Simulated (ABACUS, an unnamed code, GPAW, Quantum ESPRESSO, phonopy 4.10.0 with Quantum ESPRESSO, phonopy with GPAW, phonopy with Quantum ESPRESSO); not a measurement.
# SrZrTe3 (Pm-3m): zone-centre modes from displaced atoms

Wanted: relaxed cell and Γ modes of SrZrTe3 (Pm-3m), from more than one program.

Calculated with Quantum ESPRESSO 7.5; DFT LDA, scalar-relativistic, plane waves, JTH PAW pseudopotentials (first level).

The structure was built from a prototype and need not be the compound's stable phase.

## Step 1: Set-up

It takes space group Pm-3m (No. 221, cubic). The conventional cell has a = 5.684 Å, b = 5.684 Å, c = 5.684 Å, α = 90.00°, β = 90.00°, γ = 90.00°. Sr has 12 Te at 4.02 Å nearest. Nearest to Zr lie 6 Te at 2.84 Å. Nearest to Te lie 2 Zr at 2.84 Å and 4 Sr at 4.02 Å. Farther neighbours and most contacts between anions are not listed.

## Step 2: A first look

A cheap run with smearing and empty bands tells whether the crystal has a gap, which sets the smearing width and the k meshes later on.

This step: DFT LDA, scalar-relativistic, plane waves, PAW; PAW set soft_1 (unnamed code).

Contents of input.yaml:

```yaml
crystal:
  lattice:
    - [5.6842, 0.0, 0.0]
    - [0.0, 5.6842, 0.0]
    - [0.0, 0.0, 5.6842]
  atoms:
    - { symbol: Sr, position: [0.0, 0.0, 0.0] }
    - { symbol: Zr, position: [0.5, 0.5, 0.5] }
    - { symbol: Te, position: [0.5, 0.5, 0.0] }
    - { symbol: Te, position: [0.5, 0.0, 0.5] }
    - { symbol: Te, position: [0.0, 0.5, 0.5] }
kpoints:
  mp_grid: { grid: [4, 4, 4] }
hamiltonian:
  xc: lda
  pseudopotentials: { kind: paw, paw: { folder: soft_1 }, xc_functional: pbe }
scf:
  occupations: { method: gaussian, width: 0.1 }
output:
  forces: true
  stress: true
  eigenvalues: true
```

Started as:

```bash
$ dft run input.yaml --threads 2 --pin off --max-ram 5120MiB --backend cpu --events-out ev --progress --plain --runs-dir out
```

Numbers of over 12 decimals in the logs are rounded to 6 here.

Log:

```text
Engine: dft, x86_64-unknown-linux-gnu
Pseudopotentials: kind: paw
Pseudopotential: Sr, paw, valence charge 10, recommended cutoff 420 eV (normal), soft_1/Sr.paw
Pseudopotential: Zr, paw, valence charge 12, recommended cutoff 420 eV (normal), soft_1/Zr.paw
Pseudopotential: Te, paw, valence charge 16, recommended cutoff 420 eV (normal), soft_1/Te.paw
Functional definition: SPW92
  exchange = slater_x
  correlation = pw_c
Crystal: 5 atoms, lattice volume = 183.657 Å³
Basis set: ecut = 420 eV, 3695 PW (Γ)
Bands: 42, of which v1, the nominal top of the filled ones, is band 35 counted from 1 (34 counted from 0)
Symmetry: 48 space group operations
Space group: Pm-3m (ITA 221), of the structure as read, at distance tolerance 5.7e-5 Å
k-points: 10 of 64
Non-local potential: Sr, projectors of the file, l = 0: 3, l = 1: 2, l = 2: 2
Non-local potential: Zr, projectors of the file, l = 0: 3, l = 1: 2, l = 2: 2, l = 3: 1
[...]
--- Forces (eV/Å), atoms counted from 1 ---
  atom   1  Sr    -0.00000000    -0.00000000     0.00000000
  atom   2  Zr     0.00000000     0.00000000     0.00000000
  atom   3  Te    -0.00000000     0.00000000    -0.00000000
  atom   4  Te    -0.00000000    -0.00000000     0.00000000
  atom   5  Te     0.00000000    -0.00000000     0.00000000
  max |Σ_I F_I| component: 5.04e-29 eV/Å
--- Stress (GPa, compression-positive) ---
       -4.075192      -0.000000       0.000000
        0.000000      -4.075192      -0.000000
        0.000000       0.000000      -4.075192
  P = ⅓ Tr σ = -4.0752 GPa (-40.752 kbar)
--- Band table (eV; the first three rows and the last of 10) ---
  k-point 0: bands = [... 31 lower, 6.4341, 7.2113, 7.2113, 7.2113, 7.4468, 7.4468, 7.4468, 8.1493, ... 3 higher]
  k-point 1: bands = [... 31 lower, 5.7834, 6.0418, 6.9459, 6.9459, 7.4989, 8.6058, 8.6058, 9.0259, ... 3 higher]
  k-point 2: bands = [... 31 lower, 5.0970, 5.7489, 6.8801, 6.8801, 7.5552, 9.2044, 9.3651, 9.3651, ... 3 higher]
  k-point 9: bands = [... 31 lower, 4.3185, 7.7475, 7.7475, 7.7475, 8.2383, 9.3597, 9.3597, 9.3597, ... 3 higher]
[key lines of the parts left out:]
SCF converged after 8 iterations
Free energy (F): -28007.926907 eV
Fermi energy:    7.584684 eV
```

Wall time 2.4 s (2 threads of Intel Xeon Platinum 8259CL at 2.50GHz (Skylake/Cascade Lake), shared host); peak memory 0.49 GiB; 4.4 s of CPU time.

Numbers from this step:

- pressure: -4.075 GPa
- volume per atom: 36.73 Å³
- gap on the k-mesh: 0 eV

No gap opens on this mesh, so smearing is kept; the start stands at -4.1 GPa.

## Step 3: The level's own cell, Quantum ESPRESSO LDA

A level has its own equilibrium cell, which is sought here; levels that aren't relaxed below take the first one's cell. Plane waves with JTH PAW potentials: the basis doesn't move with the atoms and converges with the cutoff.

This step: DFT LDA, scalar-relativistic, plane waves, JTH PAW pseudopotentials (Quantum ESPRESSO 7.5).

Contents of relax.py:

```python
import os
import numpy as np
from ase.io import read, write
from ase.calculators.espresso import Espresso, EspressoProfile
from ase.constraints import FixSymmetry
from ase.optimize import BFGS
from ase.filters import FrechetCellFilter

def calculator(label):
    return Espresso(profile=EspressoProfile(command='mpirun -n 2 pw.x -nk 2', pseudo_dir=os.path.abspath('pseudo')), directory=label,
                    pseudopotentials={'Sr': 'Sr.upf', 'Zr': 'Zr.upf', 'Te': 'Te.upf'}, kpts=(6, 6, 6),
                    input_data=dict(ecutwfc=54.0, ecutrho=270.0, occupations='smearing', smearing='fd', degauss=0.00735, conv_thr=1e-10,
                                    mixing_beta=0.7, electron_maxstep=200, tprnfor=True, tstress=True))

atoms = read('POSCAR')
atoms.set_constraint(FixSymmetry(atoms, symprec=1e-3))
atoms.calc = calculator('relax')
opt = BFGS(FrechetCellFilter(atoms), trajectory='relax.traj')
if not opt.run(fmax=0.002, steps=80):
    raise RuntimeError('relaxation not converged')
print('cell', atoms.cell.cellpar().round(4), 'volume per atom', round(atoms.get_volume() / len(atoms), 4))
```

Contents of POSCAR:

```
Sr Zr Te
 1.0000000000000000
     5.6841999999999997    0.0000000000000000    0.0000000000000000
     0.0000000000000000    5.6841999999999997    0.0000000000000000
     0.0000000000000000    0.0000000000000000    5.6841999999999997
 Sr  Zr  Te 
   1   1   3
Direct
  0.0000000000000000  0.0000000000000000  0.0000000000000000
  0.4999999999999999  0.4999999999999999  0.4999999999999999
  0.4999999999999999  0.4999999999999999  0.0000000000000000
  0.4999999999999999  0.0000000000000000  0.4999999999999999
  0.0000000000000000  0.4999999999999999  0.4999999999999999
```

Started as:

```bash
$ python relax.py
```

Log:

```text
[clock times left out]
Step          Energy          fmax
BFGS:    0   -21853.117314        0.886334
BFGS:    1   -21853.149620        0.816836
BFGS:    2   -21853.315565        0.103189
BFGS:    3   -21853.317953        0.009709
BFGS:    4   -21853.317972        0.000154
cell [ 5.5204  5.5204  5.5204 90.     90.     90.    ] volume per atom 33.6461
```

Relaxation path:

| step | energy less that of the first step (eV) | volume (Å³) |
| --- | --- | --- |
| 1 | 0.0000 | 183.66 |
| 2 | -0.0323 | 182.27 |
| 3 | -0.1983 | 166.70 |
| 4 | -0.2006 | 168.38 |
| 5 | -0.2007 | 168.23 |

| conventional cell, symmetrised | before | after | change |
| --- | --- | --- | --- |
| a (Å) | 5.684 | 5.520 | -2.9 % |
| b (Å) | 5.684 | 5.520 | -2.9 % |
| c (Å) | 5.684 | 5.520 | -2.9 % |
| volume (Å³/atom) | 36.73 | 33.65 | -8.4 % |

Final coordinates:

```
Sr Zr Te
1.0
     5.52037    0.00000    0.00000
     0.00000    5.52037    0.00000
     0.00000    0.00000    5.52037
Sr Zr Te
1 1 3
Direct
  0.00000 0.00000 0.00000
  0.50000 0.50000 0.50000
  0.50000 0.50000 0.00000
  0.50000 0.00000 0.50000
  0.00000 0.50000 0.50000
```

Numbers from this step:

```yaml
volume_per_atom: 33.65 Å³
```

The cutoff is raised for this step, since the stress converges more slowly than the forces and a low one would shrink the cell.

## Step 4: Displaced cells, Quantum ESPRESSO LDA (own cell)

At the zone centre all cells move alike, so single atoms of the unit cell are moved, by 0.01 Å along the few directions that symmetry leaves unlike.

Contents of forces.py:

```python
import os
import numpy as np
from ase.io import read, write
from ase.calculators.espresso import Espresso, EspressoProfile
from glob import glob

def calculator(label):
    return Espresso(profile=EspressoProfile(command='mpirun -n 2 pw.x -nk 2', pseudo_dir=os.path.abspath('pseudo')), directory=label,
                    pseudopotentials={'Sr': 'Sr.upf', 'Zr': 'Zr.upf', 'Te': 'Te.upf'}, kpts=(6, 6, 6),
                    input_data=dict(ecutwfc=40.0, ecutrho=200.0, occupations='smearing', smearing='fd', degauss=0.00735, conv_thr=1e-10,
                                    mixing_beta=0.7, electron_maxstep=200, tprnfor=True, tstress=False))

forces = []
for name in sorted(glob('POSCAR-*')):
    atoms = read(name, format='vasp')
    atoms.calc = calculator(name.replace('POSCAR', 'disp'))
    forces.append(atoms.get_forces())
    print(name, 'energy', round(atoms.get_potential_energy(), 6), 'eV  largest force', round(float(abs(forces[-1]).max()), 5), 'eV/A', flush=True)
np.save('forces.npy', np.array(forces))
```

Contents of POSCAR:

```
Sr Zr Te
 1.0000000000000000
     5.5203716000000007    0.0000000000000000    0.0000000000000000
     0.0000000000000000    5.5203716000000007    0.0000000000000000
     0.0000000000000000    0.0000000000000000    5.5203716000000007
 Sr  Zr  Te 
   1   1   3
Direct
  0.0000000000000000  0.0000000000000000  0.0000000000000000
  0.5000000000000000  0.5000000000000000  0.5000000000000000
  0.5000000000000000  0.5000000000000000  0.0000000000000000
  0.5000000000000000  0.0000000000000000  0.5000000000000000
  0.0000000000000000  0.5000000000000000  0.5000000000000000
```

Contents of displace.py:

```python
import phonopy
from phonopy.interface.calculator import read_crystal_structure, write_supercells_with_displacements

cell, info = read_crystal_structure('POSCAR', interface_mode='vasp')
ph = phonopy.Phonopy(cell, supercell_matrix=[1, 1, 1], primitive_matrix='P')
ph.generate_displacements(distance=0.01)
write_supercells_with_displacements('vasp', ph.supercell, ph.supercells_with_displacements)
ph.save('phonopy_disp.yaml')
print(len(ph.supercells_with_displacements), 'displaced supercells of', len(ph.supercell), 'atoms')
```

Started as:

```bash
$ python displace.py
$ python forces.py
```

Log:

```text
POSCAR-001 energy -21853.30416 eV  largest force 0.01046 eV/A
POSCAR-002 energy -21853.303768 eV  largest force 0.09368 eV/A
POSCAR-003 energy -21853.303781 eV  largest force 0.09415 eV/A
```

The largest force components lie between 0.010 and 0.094 eV/Å. The forces are taken at 40 Ry, well under the cutoff of the relaxation, so they carry a larger basis error.

## Step 5: From forces to phonons, Quantum ESPRESSO LDA (own cell)

Forces over shifts give the constants, symmetry fills in the rest, and the drift of the forces is removed so that the acoustic modes vanish at Γ.

Contents of phonons.py:

```python
import numpy as np
import phonopy

ph = phonopy.load('phonopy_disp.yaml', produce_fc=False, is_nac=False)
f = np.load('forces.npy')
ph.forces = f - f.mean(axis=1, keepdims=True)
ph.produce_force_constants()
ph.symmetrize_force_constants()
ph.run_qpoints([[0, 0, 0]])
print('THz', np.round(ph.qpoints.frequencies[0], 3))
ph.set_irreps([0, 0, 0], degeneracy_tolerance=0.05)
ph.show_irreps()
```

Started as:

```bash
$ python phonons.py
```

Log:

```text
THz [-1.873 -1.873 -1.873 -1.314 -1.314 -1.314 -0.     0.     0.     0.889
  0.889  0.889  6.662  6.662  6.662]

-------------------------------
  Irreducible representations
-------------------------------
q-point: [0. 0. 0.]
Point group: m-3m
Point group at q-point: m-3m

Original rotation matrices:

     1         2         3         4         5         6
 --------  --------  --------  --------  --------  --------
  1  0  0  -1  0  0   0 -1  0   0  1  0  -1  0  0   1  0  0
  0  1  0   0 -1  0   1  0  0  -1  0  0   0 -1  0   0  1  0
  0  0  1   0  0 -1   0  0  1   0  0 -1   0  0  1   0  0 -1

     7         8         9        10        11        12
 --------  --------  --------  --------  --------  --------
  0  1  0   0 -1  0   1  0  0  -1  0  0   0 -1  0   0  1  0
 -1  0  0   1  0  0   0 -1  0   0  1  0  -1  0  0   1  0  0
  0  0  1   0  0 -1   0  0 -1   0  0  1   0  0 -1   0  0  1

    13        14        15        16        17        18
 --------  --------  --------  --------  --------  --------
 -1  0  0   1  0  0   0  1  0   0 -1  0   0  0  1   0  0 -1
  0  1  0   0 -1  0   1  0  0  -1  0  0   1  0  0  -1  0  0
  0  0 -1   0  0  1   0  0 -1   0  0  1   0  1  0   0 -1  0

    19        20        21        22        23        24
 --------  --------  --------  --------  --------  --------
  0  0  1   0  0 -1   0  0  1   0  0 -1   0  0  1   0  0 -1
  0 -1  0   0  1  0  -1  0  0   1  0  0   0  1  0   0 -1  0
  1  0  0  -1  0  0   0 -1  0   0  1  0  -1  0  0   1  0  0

    25        26        27        28        29        30
 --------  --------  --------  --------  --------  --------
  0  0 -1   0  0  1   0  0 -1   0  0  1   0  0 -1   0  0  1
  1  0  0  -1  0  0   0 -1  0   0  1  0  -1  0  0   1  0  0
  0 -1  0   0  1  0  -1  0  0   1  0  0   0  1  0   0 -1  0

    31        32        33        34        35        36
 --------  --------  --------  --------  --------  --------
  0  0 -1   0  0  1   0  1  0   0 -1  0   1  0  0  -1  0  0
[...]
37        38        39        40        41        42
 --------  --------  --------  --------  --------  --------
[...]
43        44        45        46        47        48
 --------  --------  --------  --------  --------  --------
[...]
Transformation matrix:

 1.000  0.000  0.000
 0.000  1.000  0.000
 0.000  0.000  1.000

Rotation matrices after transformation matrix:

     E         i        C4        S4       C4^2       sgh
 --------  --------  --------  --------  --------  --------
[...]
C4        S4       C4^2       sgh       C2        sgd
 --------  --------  --------  --------  --------  --------
[...]
C4^2       sgh       C2        sgd       C3        S6
 --------  --------  --------  --------  --------  --------
[...]
C2        sgd       C3        S6        C4        S4
 --------  --------  --------  --------  --------  --------
[...]
C3        S6        C2        sgd       C3        S6
 --------  --------  --------  --------  --------  --------
[...]
C4        S4        C3        S6        C4        S4
 --------  --------  --------  --------  --------  --------
[...]
0  1  0   0 -1  0   0  0  1   0  0 -1   0  0  1   0  0 -1
  1  0  0  -1  0  0   1  0  0  -1  0  0   0 -1  0   0  1  0

    C3        S6        C2        sgd       C3        S6
 --------  --------  --------  --------  --------  --------
  0 -1  0   0  1  0  -1  0  0   1  0  0   0 -1  0   0  1  0
  0  0  1   0  0 -1   0  0  1   0  0 -1   0  0 -1   0  0  1
 -1  0  0   1  0  0   0  1  0   0 -1  0   1  0  0  -1  0  0

    C2        sgd       C3        S6        C4        S4
 --------  --------  --------  --------  --------  --------
 -1  0  0   1  0  0   0  1  0   0 -1  0   1  0  0  -1  0  0
  0  0 -1   0  0  1   0  0 -1   0  0  1   0  0 -1   0  0  1
  0 -1  0   0  1  0  -1  0  0   1  0  0   0  1  0   0 -1  0

Character table:

  1 (  -1.873): T1u
    ( 3,   0.0) ( 3, 180.0) ( 1,   0.0) ( 1, 180.0) ( 1, 180.0) ( 1,   0.0)
    ( 1,   0.0) ( 1, 180.0) ( 1, 180.0) ( 1,   0.0) ( 1, 180.0) ( 1,   0.0)
    ( 1, 180.0) ( 1,   0.0) ( 1, 180.0) ( 1,   0.0) ( 0,   0.0) ( 0,   0.0)
    ( 1, 180.0) ( 1,   0.0) ( 0,   0.0) ( 0,   0.0) ( 1,   0.0) ( 1, 180.0)
    ( 0,   0.0) ( 0,   0.0) ( 1, 180.0) ( 1,   0.0) ( 0,   0.0) ( 0,   0.0)
    ( 1,   0.0) ( 1, 180.0) ( 0,   0.0) ( 0,   0.0) ( 1,   0.0) ( 1, 180.0)
    ( 0,   0.0) ( 0,   0.0) ( 1, 180.0) ( 1,   0.0) ( 0,   0.0) ( 0,   0.0)
    ( 1, 180.0) ( 1,   0.0) ( 0,   0.0) ( 0,   0.0) ( 1,   0.0) ( 1, 180.0)

  4 (  -1.314): T2u
    ( 3,   0.0) ( 3, 180.0) ( 1, 180.0) ( 1,   0.0) ( 1, 180.0) ( 1,   0.0)
    ( 1, 180.0) ( 1,   0.0) ( 1, 180.0) ( 1,   0.0) ( 1,   0.0) ( 1, 180.0)
    ( 1, 180.0) ( 1,   0.0) ( 1,   0.0) ( 1, 180.0) ( 0,   0.0) ( 0,   0.0)
    ( 1,   0.0) ( 1, 180.0) ( 0,   0.0) ( 0,   0.0) ( 1, 180.0) ( 1,   0.0)
    ( 0,   0.0) ( 0,   0.0) ( 1,   0.0) ( 1, 180.0) ( 0,   0.0) ( 0,   0.0)
    ( 1, 180.0) ( 1,   0.0) ( 0,   0.0) ( 0,   0.0) ( 1, 180.0) ( 1,   0.0)
    ( 0,   0.0) ( 0,   0.0) ( 1,   0.0) ( 1, 180.0) ( 0,   0.0) ( 0,   0.0)
    ( 1,   0.0) ( 1, 180.0) ( 0,   0.0) ( 0,   0.0) ( 1, 180.0) ( 1,   0.0)

  7 (   0.000): T1u
[...]
10 (   0.889): T1u
[...]
13 (   6.662): T1u
    ( 3,   0.0) ( 3, 180.0) ( 1,   0.0) ( 1, 180.0) ( 1, 180.0) ( 1,   0.0)
    ( 1,   0.0) ( 1, 180.0) ( 1, 180.0) ( 1,   0.0) ( 1, 180.0) ( 1,   0.0)
    ( 1, 180.0) ( 1,   0.0) ( 1, 180.0) ( 1,   0.0) ( 0,   0.0) ( 0,   0.0)
    ( 1, 180.0) ( 1,   0.0) ( 0,   0.0) ( 0,   0.0) ( 1,   0.0) ( 1, 180.0)
    ( 0,   0.0) ( 0,   0.0) ( 1, 180.0) ( 1,   0.0) ( 0,   0.0) ( 0,   0.0)
    ( 1,   0.0) ( 1, 180.0) ( 0,   0.0) ( 0,   0.0) ( 1,   0.0) ( 1, 180.0)
    ( 0,   0.0) ( 0,   0.0) ( 1, 180.0) ( 1,   0.0) ( 0,   0.0) ( 0,   0.0)
    ( 1, 180.0) ( 1,   0.0) ( 0,   0.0) ( 0,   0.0) ( 1,   0.0) ( 1, 180.0)
```

Worked out from the results:

* highest optical zone-centre mode (no LO-TO term): 222.2 cm⁻¹
* lowest optical zone-centre mode: -62.49 cm⁻¹

No LO-TO term; unit eigenvectors of the mass-weighted matrix. Modes at Γ, with each element's share of the kinetic energy (negative means imaginary):

| mode | frequency (cm⁻¹) | symmetry | Sr % | Zr % | Te % |
| --- | --- | --- | --- | --- | --- |
| 1 | -62.5 | T1u | 84 | 1 | 15 |
| 2 | -62.5 | T1u | 84 | 1 | 15 |
| 3 | -62.5 | T1u | 84 | 1 | 15 |
| 4 | -43.8 | T2u | 0 | 0 | 100 |
| 5 | -43.8 | T2u | 0 | 0 | 100 |
| 6 | -43.8 | T2u | 0 | 0 | 100 |
| 7 | 0.0 | T1u | 16 | 16 | 68 |
| 8 | 0.0 | T1u | 16 | 16 | 68 |
| 9 | 0.0 | T1u | 16 | 16 | 68 |
| 10 | 29.7 | T1u | 1 | 42 | 57 |
| 11 | 29.7 | T1u | 1 | 42 | 57 |
| 12 | 29.7 | T1u | 1 | 42 | 57 |
| 13 | 222.2 | T1u | 0 | 40 | 60 |
| 14 | 222.2 | T1u | 0 | 40 | 60 |
| 15 | 222.2 | T1u | 0 | 40 | 60 |

Displacements in mode 1 (-62.5 cm⁻¹), the largest set to 1:
```
Sr1  1.00 -0.12  0.05
Zr2 -0.13  0.02 -0.01
Te3 -0.23  0.03 -0.01
Te4 -0.23  0.02 -0.01
Te5 -0.14  0.03 -0.01
```

Displacements in mode 13 (222.2 cm⁻¹), the largest set to 1:
```
Sr1 -0.02  0.00  0.00
Zr2 -0.99  0.00  0.00
Te3 -0.14  0.00  0.00
Te4 -0.14  0.00  0.00
Te5  1.00  0.00  0.00
```

The lowest optical mode at Γ is imaginary, 62i cm⁻¹.

## Step 6: Relaxing the cell, GPAW LDA

A level has its own equilibrium cell, which is sought here; levels that aren't relaxed below take the first one's cell. Plane waves don't move with the atoms and converge with the cutoff; the PAW setups add fixed atomic parts.

This step: DFT LDA, scalar-relativistic, plane waves, GPAW PAW setups (GPAW 26.7.0).

Contents of relax.py:

```python
import os
import numpy as np
from ase.io import read, write
from gpaw import GPAW, PW, FermiDirac
from ase.constraints import FixSymmetry
from ase.optimize import BFGS
from ase.filters import FrechetCellFilter

def calculator(label):
    return GPAW(mode=PW(650), xc='LDA', kpts={'size': (6, 6, 6), 'gamma': True}, occupations=FermiDirac(0.1),
                convergence={'forces': 1e-4, 'density': 1e-7}, maxiter=200, txt=label + '.txt')

atoms = read('POSCAR')
atoms.set_constraint(FixSymmetry(atoms, symprec=1e-3))
atoms.calc = calculator('relax')
opt = BFGS(FrechetCellFilter(atoms), trajectory='relax.traj')
if not opt.run(fmax=0.002, steps=80):
    raise RuntimeError('relaxation not converged')
print('cell', atoms.cell.cellpar().round(4), 'volume per atom', round(atoms.get_volume() / len(atoms), 4))
```

POSCAR is that of step 4.

Started as:

```bash
$ mpirun -n 2 gpaw python relax.py
```

Log:

```text
[clock times left out]
Step          Energy          fmax
BFGS:    0      -26.351376        0.065791
BFGS:    1      -26.351550        0.059581
BFGS:    2      -26.352261        0.000289
cell [ 5.5094  5.5094  5.5094 90.     90.     90.    ] volume per atom 33.4457
cell [ 5.5094  5.5094  5.5094 90.     90.     90.    ] volume per atom 33.4457
```

The steps of the relaxation:

| step | energy less that of the first step (eV) | volume (Å³) |
| --- | --- | --- |
| 1 | 0.0000 | 168.23 |
| 2 | -0.0002 | 168.14 |
| 3 | -0.0009 | 167.23 |

| conventional cell, symmetrised | before | after | change |
| --- | --- | --- | --- |
| a (Å) | 5.520 | 5.509 | -0.2 % |
| b (Å) | 5.520 | 5.509 | -0.2 % |
| c (Å) | 5.520 | 5.509 | -0.2 % |
| volume (Å³/atom) | 33.65 | 33.45 | -0.6 % |

The relaxed structure:

```cif
data_structure
_symmetry_space_group_name_H-M 'P 1'
_symmetry_Int_Tables_number 1
_cell_length_a 5.5094
_cell_length_b 5.5094
_cell_length_c 5.5094
_cell_angle_alpha 90.000
_cell_angle_beta 90.000
_cell_angle_gamma 90.000
_cell_volume 167.23
loop_
_atom_site_label
_atom_site_type_symbol
_atom_site_fract_x
_atom_site_fract_y
_atom_site_fract_z
_atom_site_occupancy
Sr1 Sr 0.00000 0.00000 0.00000 1
Zr2 Zr 0.50000 0.50000 0.50000 1
Te3 Te 0.50000 0.50000 0.00000 1
Te4 Te 0.50000 0.00000 0.50000 1
Te5 Te 0.00000 0.50000 0.50000 1
```

Worked out from the results:

| Item | Value |
| --- | --- |
| volume per atom | 33.45 Å³ |

Its volume is 0.6 % below that of the first level. The cutoff is raised for this step, since the stress converges more slowly than the forces and a low one would shrink the cell.

[end of part 1 of 2]

[Host names and launcher messages were left out of these logs when they were recorded.]

[Logs are printed without paths, hosts, clocks, repeated set-up lines and the standing remarks that a program may print on its own settings, such as how far it seeks lower states.]

[Hosts, paths, dates, database ids (printed as entryN), source tags and the programs' standing remarks are cut or masked in the printed files.]
